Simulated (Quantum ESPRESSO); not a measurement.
# BP(110), H on both faces: a series in the number of layers, part 10 of 11

Aim: how the results for BP(110), H on both faces change with the number of layers.

Quantum ESPRESSO 7.5; plane-wave DFT, PBE, GBRV ultrasoft pseudopotentials.

So far. Step 14 (Relaxing the ions, 9 layers): The relaxation lowers the energy by 3 meV an atom.

### 17. Relaxing the ions, 11 layers

System of this step: BP(110), H on both faces, 11 layers. The cell holds 26 atoms: 4 H, 11 B and 11 P. Cell: a = 4.545 Å, b = 3.215 Å, c = 34.398 Å, α = 90.0°, β = 90.0°, γ = 90.0°. It derives from BP. Vacuum lies along c.

m7.relax.in

```
&control
  prefix = 'm7.relax'
  outdir = './out'
  pseudo_dir = './pseudo'
  nstep = 80
  forc_conv_thr = 0.0006
  calculation = 'relax'
/
&system
  ibrav = 0
  nat = 26
  ntyp = 3
  ecutwfc = 40
  ecutrho = 200
  occupations = 'smearing'
  smearing = 'fd'
  degauss = 0.002
/
&electrons
  conv_thr = 1e-08
  mixing_beta = 0.4
  electron_maxstep = 120
  mixing_mode = 'plain'
/
&ions
/
ATOMIC_SPECIES
  H   1.0080  h_pbe_v1.4.uspp.F.UPF
  B   10.8100  b_pbe_v1.4.uspp.F.UPF
  P   30.9738  p_pbe_v1.5.uspp.F.UPF
CELL_PARAMETERS angstrom
  4.54541306200000 0.00000000000000 0.00000000000000
  0.00000000000000 3.21512276000000 0.00000000000000
  0.00000000000000 0.00000000000000 34.39818188318572
ATOMIC_POSITIONS crystal
  H   0.431452941700 0.500000000000 0.232410454221
  H   0.847731797100 0.000000000000 0.237866121532
  B   0.000000000000 0.000000000000 0.266330472718
  P   0.250000000000 0.500000000000 0.266330472718
  B   0.500000000000 0.500000000000 0.313064378174
  P   0.750000000000 0.000000000000 0.313064378174
  B   0.000000000000 0.000000000000 0.359798283631
  P   0.250000000000 0.500000000000 0.359798283631
  B   0.500000000000 0.500000000000 0.406532189087
  P   0.750000000000 0.000000000000 0.406532189087
  B   0.000000000000 0.000000000000 0.453266094544
  P   0.250000000000 0.500000000000 0.453266094544
  B   0.500000000000 0.500000000000 0.500000000000
  P   0.750000000000 0.000000000000 0.500000000000
  B   0.000000000000 0.000000000000 0.546733905456
  P   0.250000000000 0.500000000000 0.546733905456
  B   0.500000000000 0.500000000000 0.593467810913
  P   0.750000000000 0.000000000000 0.593467810913
  B   0.000000000000 0.000000000000 0.640201716369
  P   0.250000000000 0.500000000000 0.640201716369
  B   0.500000000000 0.500000000000 0.686935621826
  P   0.750000000000 0.000000000000 0.686935621826
  B   0.000000000000 0.000000000000 0.733669527282
  P   0.250000000000 0.500000000000 0.733669527282
  H   0.847731797100 0.000000000000 0.762133878468
  H   0.431452941700 0.500000000000 0.767589545779
K_POINTS automatic
  4 6 1 0 0 0
```

On the command line:

```sh
OMP_NUM_THREADS=1 mpirun -n 4 pw.x -nk 2 -in m7.relax.in > m7.relax.out
```

The program printed:

```text
[banner, memory and clock lines left out]
Program PWSCF v.7.5 starts
[...]
Message from routine setup:
[...]
number of electrons       =        92.00
     number of Kohn-Sham states=           55
     kinetic-energy cutoff     =      40.0000  Ry
     charge density cutoff     =     200.0000  Ry
[...]
number of k points=    12  Fermi-Dirac smearing, width (Ry)=  0.0020
[...]
Dense  grid:   162137 G-vectors     FFT dimensions: (  40,  27, 300)
[...]
negative rho (up, down):  1.646E-04 0.000E+00
     Starting wfcs are   92 randomized atomic wfcs
[...]
negative rho (up, down):  1.888E-04 0.000E+00
[...]
estimated scf accuracy    <       1.92096479 Ry
[...]
negative rho (up, down):  2.362E-04 0.000E+00
[...]
estimated scf accuracy    <       0.29760139 Ry
[...]
negative rho (up, down):  3.152E-04 0.000E+00
[...]
estimated scf accuracy    <       0.05605107 Ry
[...]
negative rho (up, down):  4.096E-04 0.000E+00
[...]
estimated scf accuracy    <       0.05500339 Ry
[...]
negative rho (up, down):  4.402E-04 0.000E+00
[...]
estimated scf accuracy    <       0.00799218 Ry
[...]
negative rho (up, down):  4.527E-04 0.000E+00
[...]
estimated scf accuracy    <       0.00132012 Ry
[...]
negative rho (up, down):  4.673E-04 0.000E+00
[...]
estimated scf accuracy    <       0.00008994 Ry
[...]
negative rho (up, down):  4.765E-04 0.000E+00
[...]
estimated scf accuracy    <       0.00001727 Ry
[...]
negative rho (up, down):  4.790E-04 0.000E+00
[...]
estimated scf accuracy    <       0.00000204 Ry
[...]
negative rho (up, down):  4.804E-04 0.000E+00
[...]
estimated scf accuracy    <       0.00000251 Ry
[...]
negative rho (up, down):  4.809E-04 0.000E+00
[...]
estimated scf accuracy    <       0.00000021 Ry
[...]
negative rho (up, down):  4.813E-04 0.000E+00
[...]
estimated scf accuracy    <       0.00000001 Ry
[...]
negative rho (up, down):  4.815E-04 0.000E+00
[...]
estimated scf accuracy    <       0.00000002 Ry
[...]
negative rho (up, down):  4.818E-04 0.000E+00
[...]
the Fermi energy is     3.4975 ev
!    total energy              =    -246.37174467 Ry
     estimated scf accuracy    <          8.7E-10 Ry
     smearing contrib. (-TS)   =      -0.00000000 Ry
     internal energy E=F+TS    =    -246.37174467 Ry
[...]
one-electron contribution =   -4643.73931960 Ry
     hartree contribution      =    2353.55980968 Ry
     xc contribution           =    -101.56069674 Ry
     ewald contribution        =    2145.36846200 Ry
     convergence has been achieved in  14 iterations
     negative rho (up, down):  4.818E-04 0.000E+00
[...]
Total force =     0.061669     Total SCF correction =     0.000062
[...]
negative rho (up, down):  4.830E-04 0.000E+00
[...]
negative rho (up, down):  4.825E-04 0.000E+00
[...]
estimated scf accuracy    <       0.00024278 Ry
[...]
negative rho (up, down):  4.826E-04 0.000E+00
[...]
estimated scf accuracy    <       0.00007281 Ry
[...]
negative rho (up, down):  4.829E-04 0.000E+00
[...]
estimated scf accuracy    <       0.00003463 Ry
[...]
negative rho (up, down):  4.832E-04 0.000E+00
[...]
estimated scf accuracy    <       0.00001072 Ry
[...]
negative rho (up, down):  4.834E-04 0.000E+00
[...]
estimated scf accuracy    <       0.00000210 Ry
[...]
negative rho (up, down):  4.836E-04 0.000E+00
[...]
estimated scf accuracy    <       0.00000023 Ry
[...]
negative rho (up, down):  4.837E-04 0.000E+00
[...]
estimated scf accuracy    <       0.00000004 Ry
[...]
negative rho (up, down):  4.839E-04 0.000E+00
[...]
the Fermi energy is     3.4666 ev
!    total energy              =    -246.37432781 Ry
     estimated scf accuracy    <          4.4E-09 Ry
     smearing contrib. (-TS)   =      -0.00000000 Ry
     internal energy E=F+TS    =    -246.37432781 Ry
[...]
one-electron contribution =   -4645.68350382 Ry
     hartree contribution      =    2354.46772980 Ry
     xc contribution           =    -101.55722180 Ry
     ewald contribution        =    2146.39866800 Ry
     convergence has been achieved in   8 iterations
     negative rho (up, down):  4.839E-04 0.000E+00
[...]
Total force =     0.031008     Total SCF correction =     0.000059
[...]
negative rho (up, down):  4.860E-04 0.000E+00
[...]
negative rho (up, down):  4.854E-04 0.000E+00
[...]
estimated scf accuracy    <       0.00021129 Ry
[...]
negative rho (up, down):  4.856E-04 0.000E+00
[...]
estimated scf accuracy    <       0.00006527 Ry
[...]
negative rho (up, down):  4.854E-04 0.000E+00
[...]
estimated scf accuracy    <       0.00002429 Ry
[...]
negative rho (up, down):  4.855E-04 0.000E+00
[...]
estimated scf accuracy    <       0.00001230 Ry
[...]
negative rho (up, down):  4.856E-04 0.000E+00
[...]
estimated scf accuracy    <       0.00000249 Ry
[...]
negative rho (up, down):  4.857E-04 0.000E+00
[...]
estimated scf accuracy    <       0.00000023 Ry
[...]
negative rho (up, down):  4.858E-04 0.000E+00
[...]
estimated scf accuracy    <       0.00000003 Ry
[...]
negative rho (up, down):  4.858E-04 0.000E+00
[...]
estimated scf accuracy    <          4.8E-09 Ry
[...]
negative rho (up, down):  4.859E-04 0.000E+00
[...]
the Fermi energy is     3.4464 ev
!    total energy              =    -246.37566620 Ry
     estimated scf accuracy    <          6.1E-10 Ry
     smearing contrib. (-TS)   =      -0.00000000 Ry
     internal energy E=F+TS    =    -246.37566620 Ry
[...]
one-electron contribution =   -4646.16739222 Ry
     hartree contribution      =    2354.67111417 Ry
     xc contribution           =    -101.56694257 Ry
     ewald contribution        =    2146.68755442 Ry
     convergence has been achieved in   9 iterations
     negative rho (up, down):  4.859E-04 0.000E+00
[...]
Total force =     0.023463     Total SCF correction =     0.000030
[...]
negative rho (up, down):  4.878E-04 0.000E+00
[...]
negative rho (up, down):  4.871E-04 0.000E+00
[...]
estimated scf accuracy    <       0.00020364 Ry
[...]
negative rho (up, down):  4.869E-04 0.000E+00
[...]
estimated scf accuracy    <       0.00006139 Ry
[...]
negative rho (up, down):  4.866E-04 0.000E+00
[...]
estimated scf accuracy    <       0.00002445 Ry
[...]
negative rho (up, down):  4.866E-04 0.000E+00
[...]
estimated scf accuracy    <       0.00000996 Ry
[...]
negative rho (up, down):  4.866E-04 0.000E+00
[...]
estimated scf accuracy    <       0.00000222 Ry
[...]
negative rho (up, down):  4.866E-04 0.000E+00
[...]
estimated scf accuracy    <       0.00000021 Ry
[...]
negative rho (up, down):  4.866E-04 0.000E+00
[...]
estimated scf accuracy    <       0.00000002 Ry
[...]
negative rho (up, down):  4.866E-04 0.000E+00
[...]
estimated scf accuracy    <          4.0E-09 Ry
[...]
negative rho (up, down):  4.867E-04 0.000E+00
[...]
the Fermi energy is     3.4394 ev
!    total energy              =    -246.37645441 Ry
     estimated scf accuracy    <          4.8E-10 Ry
     smearing contrib. (-TS)   =      -0.00000000 Ry
     internal energy E=F+TS    =    -246.37645441 Ry
[...]
one-electron contribution =   -4646.02849708 Ry
     hartree contribution      =    2354.58413112 Ry
     xc contribution           =    -101.58236580 Ry
     ewald contribution        =    2146.65027736 Ry
     convergence has been achieved in   9 iterations
     negative rho (up, down):  4.867E-04 0.000E+00
[...]
Total force =     0.017798     Total SCF correction =     0.000031
[...]
negative rho (up, down):  4.880E-04 0.000E+00
[...]
negative rho (up, down):  4.872E-04 0.000E+00
[...]
estimated scf accuracy    <       0.00008410 Ry
[...]
negative rho (up, down):  4.869E-04 0.000E+00
[...]
estimated scf accuracy    <       0.00002591 Ry
[...]
negative rho (up, down):  4.866E-04 0.000E+00
[...]
estimated scf accuracy    <       0.00002307 Ry
[...]
negative rho (up, down):  4.865E-04 0.000E+00
[...]
estimated scf accuracy    <       0.00000331 Ry
[...]
negative rho (up, down):  4.864E-04 0.000E+00
[...]
estimated scf accuracy    <       0.00000050 Ry
[...]
negative rho (up, down):  4.864E-04 0.000E+00
[...]
estimated scf accuracy    <       0.00000005 Ry
[...]
negative rho (up, down):  4.864E-04 0.000E+00
[...]
estimated scf accuracy    <          9.9E-09 Ry
[...]
negative rho (up, down):  4.864E-04 0.000E+00
[...]
estimated scf accuracy    <          1.5E-09 Ry
[...]
negative rho (up, down):  4.864E-04 0.000E+00
[...]
the Fermi energy is     3.4437 ev
!    total energy              =    -246.37678990 Ry
     estimated scf accuracy    <          2.2E-10 Ry
     smearing contrib. (-TS)   =      -0.00000000 Ry
     internal energy E=F+TS    =    -246.37678990 Ry
[...]
one-electron contribution =   -4646.09598901 Ry
     hartree contribution      =    2354.61496840 Ry
     xc contribution           =    -101.59351098 Ry
     ewald contribution        =    2146.69774169 Ry
     convergence has been achieved in   9 iterations
     negative rho (up, down):  4.864E-04 0.000E+00
[...]
Total force =     0.011771     Total SCF correction =     0.000016
[...]
negative rho (up, down):  4.871E-04 0.000E+00
[...]
negative rho (up, down):  4.865E-04 0.000E+00
[...]
estimated scf accuracy    <       0.00004949 Ry
[...]
negative rho (up, down):  4.861E-04 0.000E+00
[...]
estimated scf accuracy    <       0.00001234 Ry
[...]
negative rho (up, down):  4.859E-04 0.000E+00
[...]
estimated scf accuracy    <       0.00001457 Ry
[...]
negative rho (up, down):  4.858E-04 0.000E+00
[...]
estimated scf accuracy    <       0.00000105 Ry
[...]
negative rho (up, down):  4.857E-04 0.000E+00
[...]
estimated scf accuracy    <       0.00000016 Ry
[...]
negative rho (up, down):  4.857E-04 0.000E+00
[...]
estimated scf accuracy    <       0.00000003 Ry
[...]
negative rho (up, down):  4.857E-04 0.000E+00
[...]
estimated scf accuracy    <          9.1E-09 Ry
[...]
negative rho (up, down):  4.857E-04 0.000E+00
[...]
estimated scf accuracy    <          8.8E-10 Ry
[...]
negative rho (up, down):  4.857E-04 0.000E+00
[...]
the Fermi energy is     3.4501 ev
!    total energy              =    -246.37697164 Ry
     estimated scf accuracy    <          2.5E-10 Ry
     smearing contrib. (-TS)   =      -0.00000000 Ry
     internal energy E=F+TS    =    -246.37697164 Ry
[...]
one-electron contribution =   -4646.76618373 Ry
     hartree contribution      =    2354.94845455 Ry
     xc contribution           =    -101.59960819 Ry
     ewald contribution        =    2147.04036574 Ry
     convergence has been achieved in   9 iterations
     negative rho (up, down):  4.857E-04 0.000E+00
[...]
the Fermi energy is     3.4553 ev
!    total energy              =    -246.37720220 Ry
     estimated scf accuracy    <          2.5E-11 Ry
     smearing contrib. (-TS)   =      -0.00000000 Ry
     internal energy E=F+TS    =    -246.37720220 Ry
[...]
one-electron contribution =   -4649.84426055 Ry
     hartree contribution      =    2356.47418879 Ry
     xc contribution           =    -101.60501491 Ry
     ewald contribution        =    2148.59788447 Ry
     convergence has been achieved in  10 iterations
     negative rho (up, down):  4.841E-04 0.000E+00
[...]
Total force =     0.006588     Total SCF correction =     0.000013
[...]
negative rho (up, down):  4.841E-04 0.000E+00
[...]
negative rho (up, down):  4.839E-04 0.000E+00
[...]
estimated scf accuracy    <       0.00001798 Ry
[...]
negative rho (up, down):  4.837E-04 0.000E+00
[...]
estimated scf accuracy    <       0.00000475 Ry
[...]
negative rho (up, down):  4.837E-04 0.000E+00
[...]
estimated scf accuracy    <       0.00000288 Ry
[...]
negative rho (up, down):  4.837E-04 0.000E+00
[...]
estimated scf accuracy    <       0.00000100 Ry
[...]
negative rho (up, down):  4.837E-04 0.000E+00
[...]
estimated scf accuracy    <       0.00000014 Ry
[...]
negative rho (up, down):  4.837E-04 0.000E+00
[...]
estimated scf accuracy    <       0.00000002 Ry
[...]
negative rho (up, down):  4.837E-04 0.000E+00
[...]
estimated scf accuracy    <          2.0E-09 Ry
[...]
negative rho (up, down):  4.837E-04 0.000E+00
[...]
estimated scf accuracy    <          3.9E-10 Ry
[...]
negative rho (up, down):  4.837E-04 0.000E+00
[...]
the Fermi energy is     3.4519 ev
!    total energy              =    -246.37725588 Ry
     estimated scf accuracy    <          4.6E-11 Ry
     smearing contrib. (-TS)   =      -0.00000000 Ry
     internal energy E=F+TS    =    -246.37725588 Ry
[...]
one-electron contribution =   -4651.38412026 Ry
     hartree contribution      =    2357.23784119 Ry
     xc contribution           =    -101.60612544 Ry
     ewald contribution        =    2149.37514862 Ry
     convergence has been achieved in   9 iterations
     negative rho (up, down):  4.837E-04 0.000E+00
[...]
Total force =     0.004689     Total SCF correction =     0.000015
[...]
```

It took 16 min on 4 MPI ranks of Arm Neoverse V2, shared host; peak memory 1.2 GiB; 63 min of CPU time.

The steps of the relaxation:

```csv
step,energy less that of the first step (eV),largest force (eV/Å)
1,0.0000,0.8169
2,-0.0351,0.3937
3,-0.0534,0.3532
4,-0.0641,0.1774
5,-0.0686,0.1237
6,-0.0711,0.0685
7,-0.0730,0.0757
8,-0.0743,0.0561
9,-0.0750,0.0406
10,-0.0754,0.0423
11,-0.0757,0.0315
12,-0.0759,0.0302
13,-0.0761,0.0192
14,-0.0762,0.0155
```

The atoms that moved most (Å):

```csv
atom,dx,dy,dz,length
H26,-0.042,0.000,-0.056,0.070
H1,-0.042,0.000,0.056,0.070
P4,-0.038,0.000,0.051,0.064
P24,-0.038,0.000,-0.051,0.064
H2,0.021,0.000,-0.031,0.038
H25,0.021,0.000,0.031,0.038
B5,0.012,0.000,-0.005,0.013
B21,0.012,0.000,0.005,0.013
```

The relaxation lowers the energy by 3 meV an atom.

This step gave:

```
free energy  : -3352.1346 eV
Fermi energy : 3.445 eV
```

### 18. SCF with pw.x, 11 layers

m7.f0.in

```
&control
  prefix = 'm7.f0'
  outdir = './out'
  pseudo_dir = './pseudo'
  calculation = 'scf'
  tprnfor = .true.
  tefield = .true.
  dipfield = .true.
/
&system
  ibrav = 0
  nat = 26
  ntyp = 3
  ecutwfc = 40
  ecutrho = 200
  occupations = 'smearing'
  smearing = 'fd'
  degauss = 0.002
  edir = 3
  emaxpos = 0.97
  eopreg = 0.04
  eamp = 0.0
  nbnd = 50
/
&electrons
  conv_thr = 1e-09
  mixing_beta = 0.4
  electron_maxstep = 120
  mixing_mode = 'plain'
/
ATOMIC_SPECIES
  H   1.0080  h_pbe_v1.4.uspp.F.UPF
  B   10.8100  b_pbe_v1.4.uspp.F.UPF
  P   30.9738  p_pbe_v1.5.uspp.F.UPF
CELL_PARAMETERS angstrom
  4.54541306200000 0.00000000000000 0.00000000000000
  0.00000000000000 3.21512276000000 0.00000000000000
  0.00000000000000 0.00000000000000 34.39818188318572
ATOMIC_POSITIONS crystal
  H   0.422212984000 0.500000000000 0.234029970000
  H   0.852452218400 0.000000000000 0.236962467400
  B   0.001141684500 0.000000000000 0.266154445600
  P   0.241666388000 0.500000000000 0.267814450500
  B   0.502595659200 0.500000000000 0.312926799400
  P   0.751508445300 0.000000000000 0.312830084900
  B   0.000602367400 0.000000000000 0.359683521900
  P   0.251113495900 0.500000000000 0.359724503300
  B   0.501557594500 0.500000000000 0.406442324500
  P   0.751408143500 0.000000000000 0.406465229100
  B   0.000993436900 0.000000000000 0.453219369900
  P   0.251058081600 0.500000000000 0.453194493400
  B   0.500799569200 0.500000000000 0.500000000000
  P   0.750948910100 0.000000000000 0.500000000000
  B   0.000993436900 0.000000000000 0.546780630100
  P   0.251058081600 0.500000000000 0.546805506600
  B   0.501557594500 0.500000000000 0.593557675500
  P   0.751408143500 0.000000000000 0.593534770900
  B   0.000602367400 0.000000000000 0.640316478100
  P   0.251113495900 0.500000000000 0.640275496700
  B   0.502595659200 0.500000000000 0.687073200600
  P   0.751508445300 0.000000000000 0.687169915100
  B   0.001141684500 0.000000000000 0.733845554400
  P   0.241666388000 0.500000000000 0.732185549500
  H   0.852452218400 0.000000000000 0.763037532600
  H   0.422212984000 0.500000000000 0.765970030000
K_POINTS automatic
  4 6 1 0 0 0
```

On the command line:

```sh
OMP_NUM_THREADS=1 mpirun -n 4 pw.x -nk 2 -in m7.f0.in > m7.f0.out
```

The program printed:

```text
[banner, memory and clock lines left out]
Program PWSCF v.7.5 starts
[...]
number of electrons       =        92.00
     number of Kohn-Sham states=           50
     kinetic-energy cutoff     =      40.0000  Ry
     charge density cutoff     =     200.0000  Ry
[...]
number of k points=    14  Fermi-Dirac smearing, width (Ry)=  0.0020
[...]
Dense  grid:   162137 G-vectors     FFT dimensions: (  40,  27, 300)
[...]
negative rho (up, down):  1.656E-04 0.000E+00
[...]
Starting wfcs are   92 randomized atomic wfcs
[...]
negative rho (up, down):  1.843E-04 0.000E+00
[...]
estimated scf accuracy    <       1.87824326 Ry
[...]
negative rho (up, down):  2.266E-04 0.000E+00
[...]
estimated scf accuracy    <       0.31404479 Ry
[...]
negative rho (up, down):  3.809E-04 0.000E+00
[...]
estimated scf accuracy    <       0.04475498 Ry
[...]
negative rho (up, down):  4.248E-04 0.000E+00
[...]
estimated scf accuracy    <       0.01327795 Ry
[...]
negative rho (up, down):  4.366E-04 0.000E+00
[...]
estimated scf accuracy    <       0.00532606 Ry
[...]
negative rho (up, down):  4.565E-04 0.000E+00
[...]
estimated scf accuracy    <       0.00023014 Ry
[...]
negative rho (up, down):  4.688E-04 0.000E+00
[...]
estimated scf accuracy    <       0.00029057 Ry
[...]
negative rho (up, down):  4.758E-04 0.000E+00
[...]
estimated scf accuracy    <       0.00004338 Ry
[...]
negative rho (up, down):  4.796E-04 0.000E+00
[...]
estimated scf accuracy    <       0.00001414 Ry
[...]
negative rho (up, down):  4.810E-04 0.000E+00
[...]
estimated scf accuracy    <       0.00000284 Ry
[...]
negative rho (up, down):  4.819E-04 0.000E+00
[...]
estimated scf accuracy    <       0.00000035 Ry
[...]
negative rho (up, down):  4.823E-04 0.000E+00
[...]
estimated scf accuracy    <       0.00000011 Ry
[...]
negative rho (up, down):  4.825E-04 0.000E+00
[...]
estimated scf accuracy    <       0.00000003 Ry
[...]
negative rho (up, down):  4.827E-04 0.000E+00
[...]
estimated scf accuracy    <       0.00000001 Ry
[...]
negative rho (up, down):  4.827E-04 0.000E+00
[...]
estimated scf accuracy    <          1.3E-09 Ry
[...]
negative rho (up, down):  4.828E-04 0.000E+00
[...]
Total length         62.4030 bohr
[...]
estimated scf accuracy    <          3.3E-09 Ry
[...]
negative rho (up, down):  4.828E-04 0.000E+00
[...]
Computed dipole along edir(3) :
        Dipole                0.0001 Ry au,          0.0001 Debye
        Dipole field          0.0000 Ry au,
        Potential amp.       -0.0000 Ry
        Total length         62.4030 bohr
[...]
the Fermi energy is     3.3867 ev
!    total energy              =    -246.37734595 Ry
     estimated scf accuracy    <          7.6E-11 Ry
     smearing contrib. (-TS)   =      -0.00000000 Ry
     internal energy E=F+TS    =    -246.37734595 Ry
[...]
one-electron contribution =   -4656.56410896 Ry
     hartree contribution      =    2359.82404343 Ry
     xc contribution           =    -101.61390776 Ry
     ewald contribution        =    2151.97662733 Ry
     electric field correction =       0.00000000 Ry
     convergence has been achieved in  17 iterations
     negative rho (up, down):  4.828E-04 0.000E+00
[...]
Total force =     0.001888     Total SCF correction =     0.000025
[...]
```

Wall time 2.1 min (4 MPI ranks); peak memory 0.99 GiB.

Read from the output:

| Property | Result |
| --- | --- |
| Fermi energy | 3.387 eV |
| dipole along the normal | 2.08e-5 e·Å |
| valence top, on the run's zero | 2.741 eV |
| conduction bottom, on the run's zero | 4.294 eV |
| gap by band count | 1.553 eV |

(Part 10 of 11 ends here.)

[Logs are printed without paths, hosts, clocks, repeated set-up lines and the standing remarks that a program may print on its own settings, such as how far it seeks lower states.]

[Hosts, paths, dates, database ids (printed as entryN), source tags and the programs' standing remarks are cut or masked in the printed files.]

[Maps of the electrostatic potential energy from the unnamed code leave out the sawtooth potential of an applied field or a dipole correction, so their vacuum need not be flat; planar profiles and work functions include it.]
